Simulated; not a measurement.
# ScBr3 (model cell, started as ReO3 type): following an unstable mode, part 2 of 3

Which phase does ScBr3 (model cell, started as ReO3 type) fall into along its unstable mode, and how much energy does it gain?

DFT PBE, scalar-relativistic, plane waves, PAW.

So far, highest frequency on the path or at a solved wavevector (cm⁻¹): step 2 (response at finite wavevector) 280. Also lowest frequency on the path (cm⁻¹): step 2 -33.2.

The structure was built from a prototype and need not be the compound's stable phase.

## Step 6: Relaxation from the frozen mode

Starting from the lowest point found, all atoms and the cell are let go, so that strain and other modes of the same symmetry can join in.

Contents of input.yaml:

```yaml
crystal:
  lattice:
    - [5.3026677819, 5.3026677819, 0.0]
    - [5.3026677819, 0.0, 5.3026677819]
    - [5.3026677819, 0.0, -5.3026677819]
  atoms:
    - { symbol: Sc, position: [0.0, 0.5, 0.5] }
    - { symbol: Sc, position: [0.0, 0.0, 0.0] }
    - { symbol: Br, position: [0.0, 0.25, 0.25] }
    - { symbol: Br, position: [0.0, 0.75, 0.75] }
    - { symbol: Br, position: [0.5, 0.3065752961, 0.1934247039] }
    - { symbol: Br, position: [0.5, 0.6934247039, 0.8065752961] }
    - { symbol: Br, position: [0.1131505922, 0.1934247039, 0.6934247039] }
    - { symbol: Br, position: [-0.1131505922, 0.8065752961, 0.3065752961] }
kpoints:
  mp_grid: { grid: [6, 6, 6] }
hamiltonian:
  xc: pbe
scf:
  occupations: { method: fixed }
output:
  forces: true
  stress: true
  eigenvalues: true
relax:
  adjacent_minimum: "off"
  f_tol: 0.002
  max_steps: 120
  cell: { stress_tol: 0.03 }
```

Run with:

```
$ dft run input.yaml --threads 4 --pin off --max-ram 7168MiB --backend cpu --events-out ev --progress --plain --runs-dir out
```

Numbers of over 12 decimals in the logs are rounded to 6 here.

Log:

```text
[...]
Crystal: 8 atoms, lattice volume = 298.204 Å³
Basis set: ecut = 420 eV, 5817 PW (Γ), exchange–correlation on 108×108×108 points (8 copies of the dense FFT grid, shifted against one another)
Bands: 40, of which v1, the nominal top of the filled ones, is band 32 counted from 1 (31 counted from 0)
Symmetry: 16 space group operations
[...]
k-points: 30 of 216
[...]
SCF iter   1: F=—  HF=-20983.437842 eV  |F-HF|=—  |Δ(HF+E_count)|=         —  Δρ=1.78e-3  dr2=1.91e-2  ethr=1.77e-3  ⟨swp⟩=4.9  Hψ=4483  notcnv=0  defer=109
[...]
SCF iter   7: F=-20983.437327 eV  HF=-20983.437327 eV  |F-HF|=7.28e-9  |Δ(HF+E_count)|=   9.58e-8  Δρ=1.58e-6  dr2=1.50e-8  ethr=1.56e-10  ⟨swp⟩=11.9  Hψ=5860  notcnv=0
SCF 1 converged in 7 iterations: F = -20983.437327 eV  dr2 = 1.50e-8
[...]
relax step   1: F+E_penalty+E_count = -20983.43732660 eV  Δ(F+E_penalty+E_count) = +0.000e0 eV  max|allowed force component| = 2.746e-2 eV/Å  Δτ_max = 0.0000 Å  P = -1.400 GPa  Ω = 298.204 Å³  (7 SCF iters, dr2 threshold 1.00e-7 eV, accepted)
Crystal: 8 atoms, lattice volume = 280.046 Å³
Basis set: ecut = 420 eV, 5489 PW (Γ), exchange–correlation on 108×108×108 points (8 copies of the dense FFT grid, shifted against one another)
[...]
iter 1 solved again at ethr=2.43e-4 eV; its pass at ethr=3.10e-3 eV (dr2=1.55e-1 eV) is discarded
[...]
SCF iter   7: F=-20983.549524 eV  HF=-20983.549524 eV  |F-HF|=4.96e-8  |Δ(HF+E_count)|=   1.51e-7  Δρ=4.57e-6  dr2=1.14e-7  ethr=1.25e-9  ⟨swp⟩=11.8  Hψ=6589  notcnv=0
the search or the solves at the SCF's close seem to have found levels that the self-consistency loop had missed (the run counts 1). By its estimate they hold under 1e-12 electrons; where the run keeps them, the occupations were computed again with them
SCF 2 converged in 7 iterations: F = -20983.549524 eV  dr2 = 1.14e-7
relax step   2: F+E_penalty+E_count = -20983.54952428 eV  Δ(F+E_penalty+E_count) = -1.122e-1 eV  max|allowed force component| = 6.256e-2 eV/Å  Δτ_max = 0.0855 Å  P = +0.160 GPa  Ω = 280.046 Å³  energy of the carried Pulay correction = +1.187e-3 eV  (7 SCF iters, dr2 threshold 8.00e-7 eV, accepted)
Crystal: 8 atoms, lattice volume = 275.861 Å³
Basis set: ecut = 420 eV, 5345 PW (Γ), exchange–correlation on 108×108×108 points (8 copies of the dense FFT grid, shifted against one another)
[...]
SCF iter   6: F=-20983.552601 eV  HF=-20983.552600 eV  |F-HF|=1.80e-7  |Δ(HF+E_count)|=   2.44e-6  Δρ=6.42e-6  dr2=2.03e-7  ethr=9.53e-10  ⟨swp⟩=13.2  Hψ=7157  notcnv=0
SCF 3 converged in 6 iterations: F = -20983.552601 eV  dr2 = 2.03e-7
relax step   3: F+E_penalty+E_count = -20983.55260063 eV  Δ(F+E_penalty+E_count) = -3.076e-3 eV  max|allowed force component| = 8.549e-2 eV/Å  Δτ_max = 0.1280 Å  P = +0.004 GPa  Ω = 275.861 Å³  energy of the carried Pulay correction = +1.473e-3 eV  (6 SCF iters, dr2 threshold 6.10e-7 eV, accepted)
[...]
relax step   4: F+E_penalty+E_count = -20983.56146278 eV  Δ(F+E_penalty+E_count) = -8.862e-3 eV  max|allowed force component| = 1.300e-3 eV/Å  Δτ_max = 0.0596 Å  P = -0.000 GPa  Ω = 278.388 Å³  energy of the carried Pulay correction = +1.300e-3 eV  (6 SCF iters, dr2 threshold 4.57e-7 eV, accepted)
Basis set: ecut = 420 eV, 5409 PW (Γ), exchange–correlation on 100×100×100 points (8 copies of the dense FFT grid, shifted against one another)
[...]
SCF iter   7: F=-20983.559983 eV  HF=-20983.559983 eV  |F-HF|=3.64e-12  |Δ(HF+E_count)|=    0.00e0  Δρ=2.29e-8  dr2=1.34e-12  ethr=1.00e-12  ⟨swp⟩=13.5  Hψ=7423  notcnv=0
SCF 5 converged in 7 iterations: F = -20983.559983 eV  dr2 = 1.34e-12
relax step   5: F+E_penalty+E_count = -20983.55998269 eV  Δ(F+E_penalty+E_count) = +1.480e-3 eV  max|allowed force component| = 1.331e-3 eV/Å  Δτ_max = 0.0000 Å  P = +0.002 GPa  Ω = 278.388 Å³  stress off target by 4.40e-3 GPa  SCF on the basis re-selected at this cell (its energy is not comparable with the rows above)  (7 SCF iters)
basis re-selected at this cell: Δ(F+E_penalty+E_count) = +1.480e-3 eV, ΔP = +0.002 GPa vs the last step (what re-selecting the basis moved, of the pressure what is left beyond the Pulay correction that the steps carried, after the strain that the cell walked since its last selection, with what the two solves' SCF thresholds leave and, on support functions, any second-order correction that the steps lacked; it is no measure of the basis error at this ecutwfc). The dense FFT grid was sized anew with the basis: this SCF ran on 50×50×50 points, the steps before it on 54×54×54, so part of this shift can come from that change (see relax.cell in the input reference). [rest of the remark cut]
SCF converged after 7 iterations
Free energy (F): -20983.559983 eV
[...]
Internal energy: -20983.559983 eV  (E = F + TS)
E sigma→0 (E₀):  -20983.559983 eV
Fermi energy:    1.610145 eV
[...]
--- Forces (eV/Å), atoms counted from 1 ---
  atom   1  Sc     0.00000000     0.00000000     0.00000000
  atom   2  Sc    -0.00000000    -0.00000000     0.00000000
  atom   3  Br     0.00000000     0.00000000     0.00000000
  atom   4  Br     0.00000000     0.00000000    -0.00000000
  atom   5  Br     0.00000000     0.00000000     0.00133052
  atom   6  Br     0.00000000     0.00000000    -0.00133052
  atom   7  Br     0.00000000     0.00133052     0.00000000
  atom   8  Br     0.00000000    -0.00133052     0.00000000
  max |Σ_I F_I| component: 6.94e-18 eV/Å
--- Stress (GPa, compression-positive) ---
       -0.003336      -0.000000       0.000000
       -0.000000       0.004396       0.000000
        0.000000       0.000000       0.004396
  P = ⅓ Tr σ = 0.0018 GPa (0.018 kbar)
--- Band table (eV; the first three rows and the last of 30) ---
  k-point 0: bands = [... 28 lower, 1.3004, 1.3004, 1.5897, 1.5897, 3.7215, 3.7215, 3.7669, 4.1337, ... 4 higher]
  k-point 1: bands = [... 28 lower, 1.0690, 1.2334, 1.5245, 1.5558, 3.8259, 3.8264, 3.8858, 4.2614, ... 4 higher]
  k-point 2: bands = [... 28 lower, 1.1094, 1.1146, 1.3531, 1.4075, 4.0657, 4.0845, 4.1301, 4.4631, ... 4 higher]
  k-point 29: bands = [... 28 lower, 0.6968, 0.7110, 1.2863, 1.2863, 3.7718, 4.1291, 4.3986, 4.3986, ... 4 higher]
--- Relaxed structure (4 steps of the walk, 4 accepted, 1 SCFs on fresh bases) ---
  F+E_penalty+E_count = -20983.55998269 eV   max|allowed force component| = 1.331e-3 eV/Å   (the final SCF, on the basis selected at the relaxed cell)
  cell:  # Å, volume = 278.3878 Å³
    - [5.308380, 5.120697, 0.0]
    - [5.308380, 0, 5.120697]
    - [5.308380, 0, -5.120697]
  atoms:
    - { symbol: Sc, position: [6.542832956264282e-19, 0.5, 0.5] }
    - { symbol: Sc, position: [6.542832956264282e-19, -4.907124717198212e-19, -1.6357082390660702e-19] }
    - { symbol: Br, position: [6.542832956264273e-19, 0.25, 0.25] }
    - { symbol: Br, position: [6.542832956264281e-19, 0.75, 0.75] }
    - { symbol: Br, position: [0.5, 0.321083, 0.178917] }
    - { symbol: Br, position: [0.5, 0.678917, 0.821083] }
    - { symbol: Br, position: [0.142165, 0.178917, 0.678917] }
    - { symbol: Br, position: [-0.142165, 0.821083, 0.321083] }
```

Wall time 26 s (4 threads of Arm Neoverse V2, shared host); peak memory 0.84 GiB; 1.7 min of CPU time.

Step by step:

| step | energy less that of the first step (eV) | largest force component (eV/Å) | pressure (GPa) | volume (Å³) |
| --- | --- | --- | --- | --- |
| 1 | 0.0000 | 0.0275 | -1.40 | 298.20 |
| 2 | -0.1122 | 0.0626 | 0.16 | 280.05 |
| 3 | -0.1153 | 0.0855 | 0.00 | 275.86 |
| 4 | -0.1241 | 0.0013 | 0.00 | 278.39 |
| 5* | -0.1227 | 0.0013 | 0.00 | 278.39 |

Relaxation steps marked * repeat the geometry before them on a plane-wave basis chosen anew for their cell, so energy and pressure can jump there.

Forces are held to the 16 operations that the run works with; a distortion that breaks them can't arise in this run.

| conventional cell, symmetrised | before | after | change |
| --- | --- | --- | --- |
| a (Å) | 7.499 | 7.242 | -3.4 % |
| b (Å) | 7.499 | 7.242 | -3.4 % |
| c (Å) | 10.605 | 10.617 | +0.1 % |
| volume (Å³/atom) | 37.28 | 34.80 | -6.6 % |

The atoms that moved most (Å, as changes of fractional coordinates times the final cell):

| atom | dx | dy | dz | length |
| --- | --- | --- | --- | --- |
| Br5 | 0.000 | 0.000 | 0.149 | 0.149 |
| Br6 | 0.000 | 0.000 | -0.149 | 0.149 |
| Br7 | 0.000 | 0.149 | 0.000 | 0.149 |
| Br8 | 0.000 | -0.149 | 0.000 | 0.149 |

Numbers from this step:

| Quantity | Value |
| --- | --- |
| pressure | 0.001819 GPa |
| gap on the k-mesh | 2.067 eV |
| volume per atom | 34.80 Å³ |

The distorted start has space group I4/mcm; the relaxation ends in I4/mcm.

## Step 7: The new phase in its own primitive cell

The relaxed structure is symmetrised, reduced to its primitive cell and relaxed tightly, as its phonons need.

Contents of input.yaml:

```yaml
crystal:
  lattice:
    - [-3.6208797071, 3.6208797071, 5.3083804894]
    - [3.6208797071, -3.6208797071, 5.3083804894]
    - [3.6208797071, 3.6208797071, -5.3083804894]
  atoms:
    - { symbol: Sc, position: [0.5, 0.5, 0.0] }
    - { symbol: Sc, position: [0.0, 0.0, 0.0] }
    - { symbol: Br, position: [0.25, 0.25, 0.0] }
    - { symbol: Br, position: [0.75, 0.75, 0.0] }
    - { symbol: Br, position: [0.1789174497, 0.3210825503, 0.5] }
    - { symbol: Br, position: [0.8210825503, 0.6789174497, 0.5] }
    - { symbol: Br, position: [0.6789174497, 0.1789174497, 0.8578348993] }
    - { symbol: Br, position: [0.3210825503, 0.8210825503, 0.1421651007] }
kpoints:
  mp_grid: { grid: [6, 6, 6] }
hamiltonian:
  xc: pbe
scf:
  occupations: { method: fixed }
output:
  forces: true
  stress: true
  eigenvalues: true
relax:
  adjacent_minimum: "off"
  f_tol: 0.001
  max_steps: 60
  cell: { stress_tol: 0.01 }
```

Log:

```text
[...]
Crystal: 8 atoms, lattice volume = 278.388 Å³
Basis set: ecut = 420 eV, 5409 PW (Γ), exchange–correlation on 100×100×100 points (8 copies of the dense FFT grid, shifted against one another)
Bands: 40, of which v1, the nominal top of the filled ones, is band 32 counted from 1 (31 counted from 0)
Symmetry: 16 space group operations
[...]
k-points: 30 of 216
[...]
atoms:
    - { symbol: Sc, position: [0.500000, 0.500000, 0.0] }
    - { symbol: Sc, position: [0.0, 0.0, 0.0] }
    - { symbol: Br, position: [0.250000, 0.250000, 0.0] }
    - { symbol: Br, position: [0.750000, 0.750000, 0.0] }
    - { symbol: Br, position: [0.178917, 0.321082550325, 0.5] }
    - { symbol: Br, position: [0.821082550325, 0.678917449675, 0.5] }
    - { symbol: Br, position: [0.678917449675, 0.178917, 0.85783489935] }
    - { symbol: Br, position: [0.321083, 0.821083, 0.14216510065] }
[key lines of the parts left out:]
SCF converged after 6 iterations
Free energy (F): -20983.559983 eV
Fermi energy:    1.610144 eV
P = ⅓ Tr σ = 0.0018 GPa (0.018 kbar)
```

The job ended after 10 s (4 threads; peak memory 0.78 GiB; 39 s of CPU time).

Little changed from the start: no atom moved by 0.005 Å and no cell edge by 0.1 %.

This step gave:

| Quantity | Value |
| --- | --- |
| pressure | 0.001818 GPa |
| direct gap on mesh | 2.077 eV |

The largest force component left is 0.94 meV/Å and the pressure is 0.002 GPa, within the tolerances set. The cell now holds 34.80 Å³/atom.

(Continued in part 3 of 3.)

[Logs are printed without paths, hosts, clocks, repeated set-up lines and the standing remarks that a program may print on its own settings, such as how far it seeks lower states.]

[Hosts, paths, dates, database ids (printed as entryN), source tags and the programs' standing remarks are cut or masked in the printed files.]
